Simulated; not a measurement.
# I(V) of Pt(100) / 1 layer LiH / Pt(100), part 2 of 2

Wanted: I(V), the biased transmission and the potential profile of Pt(100) / 1 layer LiH / Pt(100).

unnamed code; plane-wave DFT, PBE+D3(BJ), PAW files; relaxation of a short slab with its lowest layers held; PAW set soft_1 (the session's first sound run).

So far. Step 2 (Relaxation of a short slab): The largest force component on a free atom ends at 0.0032 eV/Å, under the tolerance of 0.03, after 4 steps.

### 3. Current against voltage

Bulk layers are now laid under and over the relaxed middle, so that the leads repeat exactly. The density is solved on a 7×7 mesh with one point along the slab's normal, since vacuum closes the cell; the transmission takes a finer 20×20 mesh, because tunnelling weighs small parts of the zone. The current is taken at 300 K, and the energy step of 0.036 eV resolves that Fermi function; the density is filled with the wider smearing of 0.1 eV, which the coarser mesh needs. The outer part of each lead acts as a reservoir.

This step: plane-wave DFT, PBE, PAW files; density and current solved under bias between two reservoirs (Landauer), middle relaxed in a short slab, bulk layers laid on; PAW set soft_1.

System of this step: Pt(100) / 1 layer LiH / Pt(100). The cell holds 27 atoms: 25 Pt, 1 H and 1 Li. Its edges and angles: a = 2.773 Å, b = 2.773 Å, c = 62.800 Å, α = 90.0°, β = 90.0°, γ = 90.0°. It derives from LiH and Pt. Regions: left lead, 13 atoms (13 Pt); barrier, 2 atoms (1 H and 1 Li); right lead, 12 atoms (12 Pt). Vacuum lies along c.

The input, input.yaml:

```yaml
crystal:
  lattice:
    - [2.7731313745, 0.0, 0.0]
    - [0.0, 2.7731313745, 0.0]
    - [0.0, 0.0, 62.7999763418]
  atoms:
    - { symbol: Pt, position: [0.0, 0.0, 0.1114650101] }
    - { symbol: Pt, position: [0.5, 0.5, 0.1426895442] }
    - { symbol: Pt, position: [0.0, 0.0, 0.1739140783] }
    - { symbol: Pt, position: [0.5, 0.5, 0.2051386123] }
    - { symbol: Pt, position: [0.0, 0.0, 0.2363631464] }
    - { symbol: Pt, position: [0.5, 0.5, 0.2675876804] }
    - { symbol: Pt, position: [0.0, 0.0, 0.2988122145] }
    - { symbol: Pt, position: [0.5, 0.5, 0.3300367485] }
    - { symbol: Pt, position: [0.0, 0.0, 0.3612612826] }
    - { symbol: Pt, position: [0.5, 0.5, 0.3924858166] }
    - { symbol: Pt, position: [0.0, 0.0, 0.4237103507] }
    - { symbol: Pt, position: [0.5, 0.5, 0.4551550232] }
    - { symbol: Pt, position: [0.0, 0.0, 0.4874078799] }
    - { symbol: H, position: [0.0, 0.0, 0.5157226532] }
    - { symbol: Li, position: [0.5, 0.5, 0.5157262865] }
    - { symbol: Pt, position: [0.0, 0.0, 0.5440378209] }
    - { symbol: Pt, position: [0.5, 0.5, 0.5762896493] }
    - { symbol: Pt, position: [0.0, 0.0, 0.6075141834] }
    - { symbol: Pt, position: [0.5, 0.5, 0.6387387174] }
    - { symbol: Pt, position: [0.0, 0.0, 0.6699632515] }
    - { symbol: Pt, position: [0.5, 0.5, 0.7011877855] }
    - { symbol: Pt, position: [0.0, 0.0, 0.7324123196] }
    - { symbol: Pt, position: [0.5, 0.5, 0.7636368536] }
    - { symbol: Pt, position: [0.0, 0.0, 0.7948613877] }
    - { symbol: Pt, position: [0.5, 0.5, 0.8260859217] }
    - { symbol: Pt, position: [0.0, 0.0, 0.8573104558] }
    - { symbol: Pt, position: [0.5, 0.5, 0.8885349899] }
kpoints:
  mp_grid: { grid: [7, 7, 1] }
hamiltonian:
  xc: pbe
  pseudopotentials: { kind: paw, paw: { folder: soft_1 } }
scf:
  occupations: { method: fermi_dirac, width: 0.1 }
  max_iter: 80
output:
  current_voltage:
    leads: [[4, 6], [21, 23]]
    bias: [0.25, 0.5, 1.0]
    kmesh: [20, 20]
    de: 0.036
    electrode_ends: [12, 15]
  write_potential: true
  write_density: true
  volumetric_format: npy
  elf: true
```

On the command line:

```console
$ dft run input.yaml --threads 4 --pin off --max-ram 15360MiB --backend cpu --events-out ev --progress --plain --runs-dir out
```

Numbers of over 12 decimals in the logs are rounded to 6 here.

The program printed:

```text
[...]
Crystal: 27 atoms, lattice volume = 482.948 Å³
Basis set: ecut = 420 eV, 9581 PW (Γ)
Bands: 273, of which v1, the nominal top of the filled ones, is band 227 counted from 1 (226 counted from 0)
Symmetry: 8 space group operations
[...]
k-points: 10 of 49
[...]
SCF iter   1: F=—  HF=-313350.059295 eV  |F-HF|=—  |Δ(HF+E_count)|=         —  Δρ=8.45e-2  dr2=2.74e2  ethr=3.10e-3  ⟨swp⟩=6.3  Hψ=10341  notcnv=0  defer=61
[...]
SCF iter  13: F=-313338.136879 eV  HF=-313338.136879 eV  |F-HF|=7.93e-8  |Δ(HF+E_count)|=   1.06e-8  Δρ=1.92e-6  dr2=8.37e-8  ethr=2.20e-11  ⟨swp⟩=13.2  Hψ=10748  notcnv=0
SCF 1 converged in 13 iterations: F = -313338.136879 eV  dr2 = 8.37e-8
[...]
bias +0 V, iteration  1: dr2 2.28e-1 eV, mean Fermi level 17.2696 eV
bias +0 V, iteration  2: dr2 1.01e-2 eV, mean Fermi level 17.2665 eV
bias +0 V, iteration  3: dr2 3.41e-3 eV, mean Fermi level 17.2702 eV
bias +0 V, iteration  4: dr2 4.16e-4 eV, mean Fermi level 17.2706 eV
bias +0 V, iteration  5: dr2 1.33e-4 eV, mean Fermi level 17.2713 eV
bias +0 V, iteration  6: dr2 1.26e-5 eV, mean Fermi level 17.2710 eV
bias +0 V, iteration  7: dr2 8.41e-6 eV, mean Fermi level 17.2709 eV
bias +0 V, iteration  8: dr2 1.93e-7 eV, mean Fermi level 17.2708 eV
bias +0 V, iteration  9: dr2 1.60e-7 eV, mean Fermi level 17.2708 eV
bias +0 V, iteration 10: dr2 5.48e-8 eV, mean Fermi level 17.2708 eV
bias +0.25 V, iteration  1: dr2 4.56e2 eV, mean Fermi level 17.2729 eV
bias +0.25 V, iteration  2: dr2 8.59e0 eV, mean Fermi level 17.2690 eV
bias +0.25 V, iteration  3: dr2 3.55e-2 eV, mean Fermi level 17.2676 eV
bias +0.25 V, iteration  4: dr2 5.07e-4 eV, mean Fermi level 17.2677 eV
bias +0.25 V, iteration  5: dr2 1.83e-4 eV, mean Fermi level 17.2678 eV
bias +0.25 V, iteration  6: dr2 1.33e-5 eV, mean Fermi level 17.2677 eV
bias +0.25 V, iteration  7: dr2 2.62e-6 eV, mean Fermi level 17.2677 eV
bias +0.25 V, iteration  8: dr2 7.82e-7 eV, mean Fermi level 17.2677 eV
bias +0.25 V, iteration  9: dr2 1.73e-7 eV, mean Fermi level 17.2677 eV
bias +0.25 V, iteration 10: dr2 2.13e-8 eV, mean Fermi level 17.2677 eV
bias +0.5 V, iteration  1: dr2 1.18e-1 eV, mean Fermi level 17.2656 eV
bias +0.5 V, iteration  2: dr2 4.00e-3 eV, mean Fermi level 17.2646 eV
bias +0.5 V, iteration  3: dr2 7.32e-4 eV, mean Fermi level 17.2650 eV
bias +0.5 V, iteration  4: dr2 3.30e-5 eV, mean Fermi level 17.2647 eV
bias +0.5 V, iteration  5: dr2 6.02e-6 eV, mean Fermi level 17.2649 eV
bias +0.5 V, iteration  6: dr2 6.97e-7 eV, mean Fermi level 17.2648 eV
bias +0.5 V, iteration  7: dr2 1.86e-7 eV, mean Fermi level 17.2649 eV
bias +0.5 V, iteration  8: dr2 2.38e-8 eV, mean Fermi level 17.2648 eV
bias +1 V, iteration  1: dr2 6.25e-1 eV, mean Fermi level 17.2671 eV
bias +1 V, iteration  2: dr2 1.43e-1 eV, mean Fermi level 17.2611 eV
bias +1 V, iteration  3: dr2 2.48e-2 eV, mean Fermi level 17.2642 eV
bias +1 V, iteration  4: dr2 6.41e-3 eV, mean Fermi level 17.2634 eV
bias +1 V, iteration  5: dr2 1.24e-3 eV, mean Fermi level 17.2641 eV
bias +1 V, iteration  6: dr2 2.50e-3 eV, mean Fermi level 17.2634 eV
bias +1 V, iteration  7: dr2 3.69e-5 eV, mean Fermi level 17.2638 eV
bias +1 V, iteration  8: dr2 1.38e-5 eV, mean Fermi level 17.2638 eV
bias +1 V, iteration  9: dr2 1.17e-6 eV, mean Fermi level 17.2638 eV
bias +1 V, iteration 10: dr2 7.09e-7 eV, mean Fermi level 17.2638 eV
bias +1 V, iteration 11: dr2 1.02e-7 eV, mean Fermi level 17.2638 eV
bias +1 V, iteration 12: dr2 1.94e-8 eV, mean Fermi level 17.2638 eV
transmission: 311 of 3102 steps passed
transmission: 625 of 3102 steps passed
[...]
transmission: 3168 of 3168 steps passed
WARN: The output density's exchange-correlation potential varies sharply where the density is thin. Do not read a vacuum level from v_tot or v_xc, or from such a field of the output density. On a cell that repeats whose density bears no net charge and no dipole along the vacuum's axis use v_es (v_loc + v_h of the components); under efield.dipole_correction with no amplitude use v_es + v_field, which holds any externa [...]
SCF converged after 13 iterations
Free energy (F): -313338.136879 eV
[...]
Internal energy: -313336.829657 eV  (E = F + TS)
E sigma→0 (E₀):  -313337.483268 eV
Entropy (-TS):   -1.307222 eV (-48.416 meV/atom)
Fermi energy:    17.264003 eV
[...]
--- Band table (eV; the first three rows and the last of 10) ---
  k-point 0: bands = [... 223 lower, 16.7084, 16.7866, 16.8101, 16.8448, 16.9617, 16.9994, 17.0559, 17.0559, ... 42 higher]
  k-point 1: bands = [... 223 lower, 16.4829, 16.5081, 16.6331, 16.6847, 16.7282, 16.7364, 16.8207, 16.9256, ... 42 higher]
  k-point 2: bands = [... 223 lower, 16.6681, 16.7068, 16.7851, 16.9119, 16.9914, 16.9996, 17.0487, 17.0548, ... 42 higher]
  k-point 9: bands = [... 223 lower, 17.6437, 17.8881, 17.8883, 17.9241, 18.1875, 18.6058, 19.0665, 19.2730, ... 42 higher]
--- Current–voltage curve ---
  leads      : [4, 6] from 7.00 to 26.61 and [21, 23] from 36.19 to 55.80 Å, reservoirs outside 19.48 and 43.32
  electrodes : end at 30.61 and 34.17 Å
  density    : 285 bands, filled at a thermal energy of 1.000e-1 eV; current at 300 K
  bias (V)   current (A)   every other point   every other energy   edges, levels   drop (V)   electrons moved   misfit (meV)   iterations
        +0      0.0000e0            0.0000e0             0.0000e0        0.0000e0     +0.000            0.00e0           36.7   10
     +0.25     1.2548e-5           1.2255e-5            1.2532e-5       1.2970e-7     +0.210           2.04e-3           37.0   10
      +0.5     2.4278e-5           2.3825e-5            2.4254e-5       7.6682e-8     +0.425           4.14e-3           45.0   8
        +1     4.5983e-5           4.6587e-5            4.5972e-5       6.2990e-8     +0.854           8.39e-3           67.5   12
  At 0 V the conductance is 5.4114e-5 S, 7.0367e14 S/m².
```

Run time: 31 min. Hardware: 4 threads of Arm Neoverse V1, shared host; peak memory 3.7 GiB; 84 min of CPU time.

This step gave:

```yaml
free_energy: -313338.1369 eV
energy_at_zero_smearing: -313337.4833 eV
fermi_energy: 17.26 eV
conductance_at_0_v: 7.04e14 S/m²
conductance_at_0_v_per_cell: 0.6984 G₀
current_at_0p25_v: 1.25e-5 A
voltage_drop_at_0p25_v: 0.2097 V
current_at_0p5_v: 2.43e-5 A
voltage_drop_at_0p5_v: 0.4252 V
current_at_1_v: 4.60e-5 A
voltage_drop_at_1_v: 0.8540 V
cell_area: 7.690 Å²
i_v_at_the_lowest_positive_bias_per_cell: 0.6478 G₀
```

Cell area 7.690 Å². Table of current through one cell, I by bias:

```
bias (V)  current through one cell, I (μA)
   0.000                                 0
   0.250                              12.5
   0.500                              24.3
   1.000                              46.0
```

Curves for up to five of the biases; the window between the two Fermi levels is ±V/2. Transmission per spin, zone mean against energy, zero at the mean Fermi level; read off at these points:

```
energy (eV)    0 V  0.25 V  0.5 V    1 V
     -0.792      -       -      -  0.600
     -0.720      -       -      -  0.588
     -0.648      -       -      -  0.628
     -0.540      -       -  0.714  0.583
     -0.468      -       -  0.735  0.570
     -0.396      -   0.702  0.699  0.558
     -0.324      -   0.762  0.624  0.564
     -0.252  0.808   0.752  0.617  0.549
     -0.144  0.752   0.671  0.650  0.500
     -0.072  0.703   0.662  0.629  0.509
      0.000  0.693   0.644  0.625  0.585
      0.036  0.714   0.635  0.631  0.599
      0.072  0.707   0.634  0.627  0.640
      0.144  0.740   0.658  0.617  0.645
      0.252  0.724   0.700  0.648  0.655
      0.324      -   0.708  0.668  0.648
      0.396      -   0.730  0.711  0.633
      0.468      -       -  0.730  0.662
      0.540      -       -  0.732  0.668
      0.648      -       -      -  0.711
      0.720      -       -      -  0.724
      0.792      -       -      -  0.721
```

Table of open channels of the leads at 0 V, zone mean by energy, zero at the Fermi level:

```
energy (eV)  channels left  channels right
     -0.288           2.26            2.34
     -0.252           2.35            2.35
     -0.216           2.43            2.43
     -0.180           2.46            2.44
     -0.144           2.34            2.35
     -0.108           2.32            2.32
     -0.072           2.26            2.26
     -0.036           2.04            2.02
      0.000           1.90            1.90
      0.036           1.81            1.81
      0.072           1.68            1.67
      0.108           1.62            1.58
      0.144           1.49            1.49
      0.180           1.35            1.35
      0.216           1.34            1.34
      0.252           1.31            1.31
      0.288           1.18            1.16
```

The Hartree potential energy less that at 0 V, planar mean by z:

```
z (Å)  0.25 V (eV)  0.5 V (eV)  1 V (eV)
    2       0.0414      0.0867     0.176
    4       0.0860       0.177     0.354
    6        0.120       0.243     0.487
    8        0.121       0.243     0.490
   10        0.120       0.241     0.487
   12        0.116       0.234     0.474
   14        0.111       0.223     0.452
   16        0.105       0.211     0.426
   18        0.100       0.202     0.405
   20       0.0996       0.201     0.403
   22       0.0996       0.204     0.405
   24        0.101       0.204     0.401
   26        0.100       0.200     0.391
   28       0.0917       0.179     0.341
   30       0.0597       0.117     0.233
   32       0.0224      0.0406    0.0759
   34      -0.0719      -0.150    -0.303
   36      -0.0985      -0.201    -0.396
   38       -0.108      -0.217    -0.434
   40       -0.113      -0.227    -0.453
   42       -0.112      -0.226    -0.452
   44       -0.112      -0.226    -0.457
   46       -0.116      -0.234    -0.468
   48       -0.121      -0.242    -0.481
   50       -0.124      -0.248    -0.493
   52       -0.126      -0.253    -0.501
   54       -0.128      -0.255    -0.505
   56       -0.127      -0.255    -0.506
   58       -0.110      -0.218    -0.429
   60      -0.0663      -0.130    -0.254
   62      -0.0214     -0.0395   -0.0749
```

Electrostatic potential energy in the ca plane at fractional y = 0.000, with atoms of Pt and H within 0.2 Å of it. With pseudopotentials it is smooth inside the atoms' cores, unlike the true potential.

Values in eV, 5 rows by 16 columns, each cell a mean:
```
  8  19 -10 -44  11  19 -10 -44   6   7 -37 -21  19  16 -38 -20
 16  18  12  -1  17  18  12   0  17  18   3   9  18  18   2   9
 18  17  17  14  18  17  18  15  19  19  15  17  17  18  15  17
 14  18   5 -18  16  19   6 -17  15  16 -12  -1  18  17 -13  -1
  5  20 -15 -50   9  20 -15 -50   0   0 -44 -27  19  15 -44 -26
```
Columns run along c (16.0 Å, from fractional 0.37 to 0.63 of the cell; values clipped at the 3rd and 97th percentile), rows up along a (2.8 Å). Atoms in or near the plane, at fractional coordinates: Pt at (0.42, 0.00), Pt at (0.49, 0.00), H at (0.52, 0.00), Pt at (0.54, 0.00), Pt at (0.61, 0.00).

Valence density in the ca plane at fractional y = 0.000, with atoms of Pt and H within 0.2 Å of it. It is the smooth field of the valence electrons, not physical close to the nuclei.

Values in units of 1e0 e/Å³, 5 rows by 16 columns, each cell a mean:
```
0.2 1.1 7.2 1.2 0.2 1.1 7.2 1.3 0.6 4.1 5.1 0.3 0.2 4.2 5.0 0.3
0.3 0.4 1.3 0.4 0.3 0.4 1.3 0.4 0.2 0.8 0.9 0.3 0.3 0.8 0.9 0.3
0.3 0.3 0.4 0.3 0.3 0.3 0.4 0.2 0.1 0.3 0.4 0.3 0.3 0.4 0.4 0.3
0.2 0.5 2.8 0.6 0.2 0.5 2.8 0.6 0.3 1.6 2.0 0.3 0.3 1.7 2.0 0.3
0.2 1.5 9.1 1.6 0.2 1.4 9.1 1.7 0.9 5.2 6.5 0.3 0.2 5.4 6.4 0.3
```
Columns run along c (16.0 Å, from fractional 0.39 to 0.64 of the cell), rows up along a (2.8 Å). Atoms in or near the plane, at fractional coordinates: Pt at (0.42, 0.00), Pt at (0.49, 0.00), H at (0.52, 0.00), Pt at (0.54, 0.00), Pt at (0.61, 0.00).

ELF in the ca plane at fractional y = 0.000, with atoms of Pt and H within 0.2 Å of it. It is the smooth field of the valence electrons, not physical close to the nuclei.

Ten even steps from '0' (0.11) to '9' (0.97), each cell a mean:
```
00013555421000125554359833555410000135554210
10112344311111123443236522444311111123442111
11111122111111111222211122222111111112221111
11111111111121111222200012221111121111111111
11111111111111111122210012221111111111211111
11111233211111112333224322333211111113432111
00012455421000124554248733455311000134553210
00013555531000125554369943555410000245555210
```
Columns run along c (16.0 Å, from fractional 0.39 to 0.64 of the cell), rows up along a (2.8 Å). Atoms in or near the plane, at fractional coordinates: Pt at (0.42, 0.00), Pt at (0.49, 0.00), H at (0.52, 0.00), Pt at (0.54, 0.00), Pt at (0.61, 0.00).

The biased cycles converged, and the potential of a lead differs from one period to the next by at most 68 meV, more than the few hundredths of an eV wanted.

By hand: at 1 V the transmission averages 0.593 per spin between −V/2 and V/2, so I ≈ G0 T V = 7.748×10⁻⁵ S × 0.593 × 1 V = 4.6e-5 A, against 4.6e-5 A from the program's sum.

### 4. Differences of the sweep

This step: plane-wave DFT, PBE, PAW files; density and current solved under bias between two reservoirs (Landauer), differences of the sweep; PAW set soft_1.

The dI/dV by differences by bias:

```
bias (V)  dI/dV by differences (G0 a cell)
   0.125                             0.648
   0.375                             0.606
   0.750                             0.560
```

### 5. What came out

| Quantity | Value |
| --- | --- |
| conductance at 0 V | 7.0e14 S/m² |
| current density at 0.25 V | 1.63e14 A/m² |
| current density at 0.5 V | 3.16e14 A/m² |
| current density at 1 V | 5.98e14 A/m² |
| voltage drop at 1 V | 0.854 V |

What this shows: The junction passes 6.0e14 A/m² at 1 V and has a conductance of 7.0e14 S/m² at 0 V. With 0.70 G0 per surface cell the junction passes 37 % of the leads' 1.9 channels, far from deep tunnelling. 85.4 % of the bias falls between the cuts in the two leads at 1 V, the rest at the reservoirs. I/V changes by a factor of 0.92 from 0.25 to 1 V: the curve is close to ohmic. The leads' potential fails to repeat by up to 68 meV, more than the few hundredths of an eV wanted. On every other k-point the current differs by up to 2.3 % (at 0.25 V), a sign, though no proof, that the mesh serves. So thin a layer is no tunnel barrier yet. Spin-orbit coupling is left out, which matters for Pt. The LiH is strained by -3.9 % in plane.

[Logs are printed without paths, hosts, clocks, repeated set-up lines and the standing remarks that a program may print on its own settings, such as how far it seeks lower states.]

[Hosts, paths, dates, database ids (printed as entryN), source tags and the programs' standing remarks are cut or masked in the printed files.]
